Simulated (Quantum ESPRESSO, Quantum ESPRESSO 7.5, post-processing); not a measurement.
# 1T-SnS2 on 1T-HfS2, AA stacking: a series in the field along the normal

What law, if any, do the results for 1T-SnS2 on 1T-HfS2, AA stacking follow against the field along the normal?

Method: plane-wave DFT, PBE, GBRV ultrasoft pseudopotentials (geometry by pw.x at PBE-D3(BJ), GBRV ultrasoft), in Quantum ESPRESSO 7.5.

Most raw output is cut from this account.

### Step 1. Set-up

The cell holds 6 atoms: 4 S, 1 Hf and 1 Sn. Cell: a = 3.670 Å, b = 3.670 Å, c = 25.227 Å, α = 90.0°, β = 90.0°, γ = 120.0°. Vacuum lies along c.

Set-up: Cell and atoms are relaxed without a field with a D3(BJ) correction and then held. Sawtooth field with dipole correction, 17 Å of vacuum in the starting cell, Fermi-Dirac smearing of 0.002 Ry; bands along a path at each field.

Members -0.05, 0.1, -0.1, 0.2, -0.2, 0.3 and -0.3 took the same steps and show in the table alone.

### Step 2. Relaxing cell and ions of the reference

What the set-up leaves free in this member is relaxed.

ref.relax.in

```
&control
  prefix = 'ref.relax'
  outdir = './out'
  pseudo_dir = './pseudo'
  nstep = 80
  forc_conv_thr = 0.0004
  calculation = 'vc-relax'
  etot_conv_thr = 1e-06
/
&system
  ibrav = 0
  nat = 6
  ntyp = 3
  ecutwfc = 50
  ecutrho = 250
  vdw_corr = 'grimme-d3'
  dftd3_version = 4
  occupations = 'smearing'
  smearing = 'fd'
  degauss = 0.004
/
&electrons
  conv_thr = 1e-09
  mixing_beta = 0.4
  electron_maxstep = 120
  mixing_mode = 'plain'
/
&ions
/
&cell
  cell_dofree = '2Dxy'
  press_conv_thr = 0.3
/
ATOMIC_SPECIES
  S   32.0600  s_pbe_v1.4.uspp.F.UPF
  Hf  178.4900  hf_pbe_v1.uspp.F.UPF
  Sn  118.7100  sn_pbe_v1.4.uspp.F.UPF
CELL_PARAMETERS angstrom
  3.67000000000000 0.00000000000000 0.00000000000000
  -1.83500000000000 3.17831323188889 0.00000000000000
  0.00000000000000 0.00000000000000 25.22732603339469
ATOMIC_POSITIONS crystal
  S   0.666666666700 0.333333333300 0.336936224979
  Hf  0.000000000000 0.000000000000 0.400600506847
  S   0.333333333300 0.666666666700 0.464264788715
  S   0.666666666700 0.333333333300 0.591111367531
  Sn  0.000000000000 0.000000000000 0.627087571276
  S   0.333333333300 0.666666666700 0.663063775021
K_POINTS automatic
  12 12 1 0 0 0
```

Started as:

```
$ OMP_NUM_THREADS=1 mpirun -n 4 pw.x -nk 4 -in ref.relax.in > ref.relax.out
```

The job ended after 27 min (4 MPI ranks of Arm Neoverse V2, shared host; peak memory 1.6 GiB).

Relaxation path (22 of 25):

| step | energy less that of the first step (eV) | largest force (eV/Å) | volume (Å³) |
| --- | --- | --- | --- |
| 1 | 0.0000 | 6.6084 | 294.26 |
| 2 | -1.9423 | 4.5089 | 303.02 |
| 3 | -3.2012 | 2.6740 | 308.45 |
| 4 | -3.9665 | 0.4861 | 311.22 |
| 6 | -4.0996 | 0.2413 | 303.35 |
| 7 | -4.1410 | 0.4872 | 297.34 |
| 8 | -4.1658 | 0.4809 | 292.63 |
| 9 | -4.1786 | 0.3277 | 290.37 |
| 10 | -4.1890 | 0.1901 | 288.68 |
| 11 | -4.1921 | 0.0758 | 288.33 |
| 12 | -4.1925 | 0.0316 | 288.48 |
| 14 | -4.1927 | 0.0395 | 288.57 |
| 15 | -4.1929 | 0.0488 | 288.61 |
| 16 | -4.1932 | 0.0582 | 288.63 |
| 17 | -4.1937 | 0.0677 | 288.65 |
| 18 | -4.1944 | 0.0768 | 288.64 |
| 19 | -4.1953 | 0.0832 | 288.59 |
| 20 | -4.1964 | 0.0774 | 288.51 |
| 22 | -4.1971 | 0.0284 | 288.26 |
| 23 | -4.1972 | 0.0044 | 288.14 |
| 24 | -4.1972 | 0.0013 | 288.13 |
| 25 | -4.1899 | 0.0019 | 288.13 |

| cell as run | before | after | change |
| --- | --- | --- | --- |
| a (Å) | 3.670 | 3.632 | -1.0 % |
| b (Å) | 3.670 | 3.632 | -1.0 % |

The atoms that moved most (Å, along periodic axes as changes of fractional coordinates times the final cell, across vacuum about the mean position):

| atom | dx | dy | dz | length |
| --- | --- | --- | --- | --- |
| S6 | 0.000 | 0.000 | 0.656 | 0.656 |
| S4 | 0.000 | 0.000 | -0.516 | 0.516 |
| S3 | 0.000 | 0.000 | -0.230 | 0.230 |
| S1 | 0.000 | 0.000 | 0.090 | 0.090 |
| Hf2 | 0.000 | 0.000 | -0.069 | 0.069 |
| Sn5 | 0.000 | 0.000 | 0.069 | 0.069 |

The relaxed structure:

```xyz
6
Lattice="3.6315 0.0000 0.0000 -1.8158 3.1450 0.0000 0.0000 0.0000 25.2273" Properties=species:S:1:pos:R:3
S     1.8158    1.0483    8.5903
Hf    0.0000    0.0000   10.0371
S     0.0000    2.0967   11.4817
S     1.8158    1.0483   14.3964
Sn    0.0000    0.0000   15.8885
S     0.0000    2.0967   17.3835
```

 The last row is no step: it is a fresh SCF in the final cell with a new plane-wave basis, +7 meV from the row before.

This step gave:

```
free energy  : -5648.3983 eV
Fermi energy : 0.391 eV
```

### Step 3. SCF with pw.x, 0 V/Å

The self-consistent run of this member.

Level of this step: plane-wave DFT, PBE, GBRV ultrasoft pseudopotentials (Quantum ESPRESSO 7.5).

m0.scf.in

```
&control
  prefix = 'm0.scf'
  outdir = './out'
  pseudo_dir = './pseudo'
  calculation = 'scf'
  tprnfor = .true.
  tefield = .true.
  dipfield = .true.
/
&system
  ibrav = 0
  nat = 6
  ntyp = 3
  ecutwfc = 40
  ecutrho = 200
  occupations = 'smearing'
  smearing = 'fd'
  degauss = 0.002
  edir = 3
  emaxpos = 0.97
  eopreg = 0.04
  eamp = 0.0
  nbnd = 31
/
&electrons
  conv_thr = 1e-09
  mixing_beta = 0.4
  electron_maxstep = 120
  mixing_mode = 'plain'
/
ATOMIC_SPECIES
  S   32.0600  s_pbe_v1.4.uspp.F.UPF
  Hf  178.4900  hf_pbe_v1.uspp.F.UPF
  Sn  118.7100  sn_pbe_v1.4.uspp.F.UPF
CELL_PARAMETERS angstrom
  3.63152957800000 0.00000000000000 0.00000000000000
  -1.81576478900000 3.14499686900000 0.00000000000000
  0.00000000000000 0.00000000000000 25.22732603300000
ATOMIC_POSITIONS crystal
  S   0.666666666700 0.333333333300 0.340514530200
  Hf  0.000000000000 0.000000000000 0.397864804400
  S   0.333333333300 0.666666666700 0.455130112900
  S   0.666666666700 0.333333333300 0.570664974900
  Sn  0.000000000000 0.000000000000 0.629814409300
  S   0.333333333300 0.666666666700 0.689075402800
K_POINTS automatic
  12 12 1 0 0 0
```

Started as:

```
$ OMP_NUM_THREADS=1 mpirun -n 4 pw.x -nk 4 -in m0.scf.in > m0.scf.out
```

Wall time 12 min (4 MPI ranks); peak memory 1.2 GiB.

This step gave:

```
free energy                          : -5646.6788 eV
Fermi energy                         : 0.3992 eV
dipole along the normal              : -0.002311 e·Å
valence top, on the run's zero       : -0.1916 eV
conduction bottom, on the run's zero : 0.9953 eV
gap by band count                    : 1.187 eV
```

### Step 4. Potential by pp.x, 0 V/Å

plot_num = 11 writes the bare and Hartree potential, from which vacuum levels or, in a crystal, the mean potential are read.

m0.pot.in

```
&inputpp
  prefix = 'm0.scf'
  outdir = './out'
  filplot = 'm0.pot.dat'
  plot_num = 11
/
```

Started as:

```
$ OMP_NUM_THREADS=1 mpirun -n 4 pp.x -in m0.pot.in > m0.pot.out
```

Elapsed: 1.2 s, on 4 MPI ranks; peak memory 0.18 GiB; 4.6 s of CPU time.

Read from the output:

* slope of the potential above: 3.47e-5 eV/Å
* upper vacuum line continued to the top atoms, over the valence top: 6.466 eV
* slope of the potential below: -1.95e-5 eV/Å
* lower vacuum line continued to the bottom atoms, over the valence top: 6.430 eV
* vacuum level at the upper face over the valence top of the mesh: 6.466 eV
* vacuum level at the lower face over the valence top of the mesh: 6.430 eV

Electrostatic potential energy of an electron, with the sawtooth; zero at the highest filled level of the SCF mesh. Potential energy, planar mean against z:

| z (Å) | potential energy, planar mean (eV) |
| --- | --- |
| 0.0 | 6.44 |
| 0.5 | 6.43 |
| 1.0 | 6.43 |
| 1.5 | 6.43 |
| 2.0 | 6.43 |
| 2.5 | 6.43 |
| 3.0 | 6.43 |
| 3.5 | 6.43 |
| 4.0 | 6.43 |
| 4.5 | 6.43 |
| 5.0 | 6.43 |
| 5.5 | 6.43 |
| 6.0 | 6.42 |
| 6.5 | 6.37 |
| 7.0 | 6.17 |
| 7.5 | 5.13 |
| 8.0 | 0.263 |
| 8.5 | -8.47 |
| 9.0 | -7.09 |
| 9.5 | -5.21 |
| 10.0 | -4.84 |
| 10.5 | -5.31 |
| 11.0 | -6.50 |
| 11.5 | -9.00 |
| 12.0 | -1.16 |
| 12.5 | 4.68 |
| 13.0 | 5.57 |
| 13.5 | 3.89 |
| 14.0 | -3.72 |
| 14.5 | -8.94 |
| 15.0 | -4.95 |
| 15.5 | -9.62 |
| 16.0 | -12.4 |
| 16.5 | -6.64 |
| 17.0 | -6.59 |
| 17.5 | -8.15 |
| 18.0 | 0.719 |
| 18.5 | 5.22 |
| 19.0 | 6.21 |
| 19.5 | 6.41 |
| 20.0 | 6.45 |
| 20.5 | 6.46 |
| 21.0 | 6.47 |
| 21.5 | 6.47 |
| 22.0 | 6.47 |
| 22.5 | 6.47 |
| 23.0 | 6.47 |
| 23.5 | 6.47 |
| 24.0 | 6.47 |
| 24.5 | 6.46 |
| 25.0 | 6.45 |

### Step 5. Band structure, 0 V/Å

Bands along a path place the edges.

m0.bands.in, as its differences from the input of step 3:

```diff
@@ -1,7 +1,6 @@
 &control
-  prefix = 'm0.scf'
+  prefix = 'm0.bands'
   outdir = './out'
   pseudo_dir = './pseudo'
-  calculation = 'scf'
-  tprnfor = .true.
+  calculation = 'bands'
   tefield = .true.
@@ -25,6 +24,6 @@
 &electrons
-  conv_thr = 1e-09
+  conv_thr = 1e-07
   mixing_beta = 0.4
   electron_maxstep = 120
-  mixing_mode = 'plain'
+  mixing_mode = 'local-TF'
 /
@@ -45,3 +44,7 @@
   S   0.333333333300 0.666666666700 0.689075402800
-K_POINTS automatic
-  12 12 1 0 0 0
+K_POINTS crystal_b
+4
+  0.0000000000 0.0000000000 0.0000000000 10
+  0.5000000000 0.0000000000 0.0000000000 10
+  0.3333333333 0.3333333333 0.0000000000 10
+  0.0000000000 0.0000000000 0.0000000000 1
```

Started as:

```
$ cp -r out/m0.scf.save out/m0.bands.save
$ cp out/m0.scf.xml out/m0.bands.xml
$ OMP_NUM_THREADS=1 mpirun -n 4 pw.x -nk 4 -in m0.bands.in > m0.bands.out
```

Elapsed: 42 s, on 4 MPI ranks; peak memory 0.47 GiB; 2.8 min of CPU time.

Read from the output:

```
valence top, on the run's zero       : -0.1915 eV
conduction bottom, on the run's zero : 0.9954 eV
```

Band numbers count within the set of bands kept for display. Electronic bands along the path, in eV, zero at the highest filled level of the SCF mesh; v1 is the highest filled band, c1 the lowest empty one:

| point | v4 | v3 | v2 | v1 | c1 | c2 | c3 | c4 |
| --- | --- | --- | --- | --- | --- | --- | --- | --- |
| Γ | -0.33 | -0.33 | 0.00 | 0.00 | 2.12 | 2.12 | 2.34 | 2.93 |
| halfway | -0.98 | -0.89 | -0.40 | -0.33 | 1.72 | 2.38 | 3.39 | 3.75 |
| M | -1.29 | -1.06 | -0.81 | -0.53 | 1.19 | 1.47 | 4.19 | 4.24 |
| halfway | -1.91 | -1.47 | -0.91 | -0.80 | 2.01 | 2.19 | 3.93 | 4.00 |
| K | -1.82 | -1.76 | -1.00 | -0.90 | 2.33 | 2.86 | 3.65 | 3.68 |
| halfway | -1.53 | -1.15 | -0.66 | -0.44 | 2.46 | 2.65 | 2.74 | 4.18 |
| Γ | -0.33 | -0.33 | 0.00 | 0.00 | 2.12 | 2.12 | 2.34 | 2.93 |

Along this path the valence top lies at Γ and the conduction bottom at M.

### Step 6. SCF with pw.x, 0.05 V/Å

m1.scf.in, as its differences from the input of step 3:

```diff
@@ -1,3 +1,3 @@
 &control
-  prefix = 'm0.scf'
+  prefix = 'm1.scf'
   outdir = './out'
@@ -21,3 +21,3 @@
   eopreg = 0.04
-  eamp = 0.0
+  eamp = 0.00097235
   nbnd = 31
@@ -29,2 +29,3 @@
   mixing_mode = 'plain'
+  startingpot = 'file'
 /
```

Started as:

```
$ cp -r out/m0.scf.save out/m1.scf.save
$ OMP_NUM_THREADS=1 mpirun -n 4 pw.x -nk 4 -in m1.scf.in > m1.scf.out
```

The job ended after 1.8 min (4 MPI ranks; peak memory 0.87 GiB; 7.1 min of CPU time).

Read from the output:

```
free energy                          : -5646.6795 eV
Fermi energy                         : 0.3602 eV
dipole along the normal              : 0.02792 e·Å
valence top, on the run's zero       : -0.1976 eV
conduction bottom, on the run's zero : 1.008 eV
gap by band count                    : 1.205 eV
```

### Step 7. SCF with pw.x, 0.4 V/Å

m9.scf.in, as its differences from the input of step 6:

```diff
@@ -1,3 +1,3 @@
 &control
-  prefix = 'm1.scf'
+  prefix = 'm9.scf'
   outdir = './out'
@@ -21,3 +21,3 @@
   eopreg = 0.04
-  eamp = 0.00097235
+  eamp = 0.00777876
   nbnd = 31
```

Started as:

```
$ cp -r out/m0.scf.save out/m9.scf.save
$ OMP_NUM_THREADS=1 mpirun -n 4 pw.x -nk 4 -in m9.scf.in > m9.scf.out
```

Elapsed: 3.4 min, on 4 MPI ranks; peak memory 1 GiB; 14 min of CPU time.

Numbers from this step:

```
free energy                          : -5646.7263 eV
Fermi energy                         : 0.4835 eV
dipole along the normal              : 0.2398 e·Å
valence top, on the run's zero       : -0.09020 eV
conduction bottom, on the run's zero : 1.018 eV
gap by band count                    : 1.108 eV
```

### Step 8. SCF with pw.x, -0.4 V/Å

m10.scf.in, as its differences from the input of step 7:

```diff
@@ -1,3 +1,3 @@
 &control
-  prefix = 'm9.scf'
+  prefix = 'm10.scf'
   outdir = './out'
@@ -21,3 +21,3 @@
   eopreg = 0.04
-  eamp = 0.00777876
+  eamp = -0.00777876
   nbnd = 31
```

Started as:

```
$ cp -r out/m0.scf.save out/m10.scf.save
$ OMP_NUM_THREADS=1 mpirun -n 4 pw.x -nk 4 -in m10.scf.in > m10.scf.out
```

Wall time 3.5 min (4 MPI ranks); peak memory 1.3 GiB; 14 min of CPU time.

Read from the output:

```
free energy                          : -5646.7282 eV
Fermi energy                         : 0.2967 eV
dipole along the normal              : -0.2445 e·Å
valence top, on the run's zero       : -0.1469 eV
conduction bottom, on the run's zero : 0.7519 eV
gap by band count                    : 0.8988 eV
```

### Step 9. The series side by side

The series in one table, energies over the lowest:

| the field along the normal | dipole (e Å) | gap along the path (eV) | upper vacuum line at the top atoms, over the zero (eV) | lower vacuum line at the bottom atoms, over the zero (eV) | energy (eV) |
| --- | --- | --- | --- | --- | --- |
| -0.4 V/Å | -0.2445 | 0.8983 | 6.432 | 6.075 | 0.0000 |
| -0.3 V/Å | -0.1839 | 0.9862 | 6.438 | 6.163 | 0.0214 |
| -0.2 V/Å | -0.1234 | 1.068 | 6.447 | 6.25 | 0.0368 |
| -0.1 V/Å | -0.06287 | 1.136 | 6.456 | 6.339 | 0.0461 |
| -0.05 V/Å | -0.03258 | 1.164 | 6.461 | 6.384 | 0.0485 |
| 0 V/Å | -0.002311 | 1.187 | 6.466 | 6.43 | 0.0494 |
| 0.05 V/Å | 0.02792 | 1.205 | 6.472 | 6.474 | 0.0487 |
| 0.1 V/Å | 0.05825 | 1.219 | 6.476 | 6.52 | 0.0466 |
| 0.2 V/Å | 0.1187 | 1.237 | 6.487 | 6.608 | 0.0377 |
| 0.3 V/Å | 0.1791 | 1.193 | 6.452 | 6.652 | 0.0228 |
| 0.4 V/Å | 0.2398 | 1.1 | 6.363 | 6.645 | 0.0019 |

### Step 10. The arithmetic

4πα/A = 180.95 × 0.6055 e Å²/V / 11.421 Å² = 9.59 Å.

In linear response the energy changes by −(p₀ + p)E/2: at 0.2 V/Å, −(-0.0023 + 0.1187) × 0.2/2 = -0.0116 eV; the runs give -0.0116 eV.

### Step 11. What came out

| Property | Result |
| --- | --- |
| 4πα/A from the weak fields | 9.59 Å |
| gap along the path, at -0.4 V/Å and at 0.4 V/Å | 0.90, 1.10 eV |
| upper vacuum line at the top atoms, over the zero, at -0.4 V/Å and at 0.4 V/Å | 6.43, 6.36 eV |
| lower vacuum line at the bottom atoms, over the zero, at -0.4 V/Å and at 0.4 V/Å | 6.08, 6.64 eV |

**Reading.** The series holds 11 members; 4πα/A from the weak fields: 9.59 Å (PBE, GBRV ultrasoft). The strongest fields leave the weak-field line by 0.1 % of the induced dipole. From -0.4 V/Å to 0.4 V/Å the gap along the path goes from 0.90 to 1.10 eV by way of 1.24 at 0.2 V/Å. From -0.4 V/Å to 0.4 V/Å the upper vacuum line at the top atoms, over the zero goes from 6.43 to 6.36 eV by way of 6.49 at 0.2 V/Å. From -0.4 V/Å to 0.4 V/Å the lower vacuum line at the bottom atoms, over the zero goes from 6.08 to 6.64 eV, not quite steadily. Ions are held; semilocal gaps are too small; in strong fields empty levels can belong to the vacuum; one stacking. The layers share one strained lattice.

[Logs are printed without paths, hosts, clocks, repeated set-up lines and the standing remarks that a program may print on its own settings, such as how far it seeks lower states.]

[Hosts, paths, dates, database ids (printed as entryN), source tags and the programs' standing remarks are cut or masked in the printed files.]

[Maps of the electrostatic potential energy from the unnamed code leave out the sawtooth potential of an applied field or a dipole correction, so their vacuum need not be flat; planar profiles and work functions include it.]
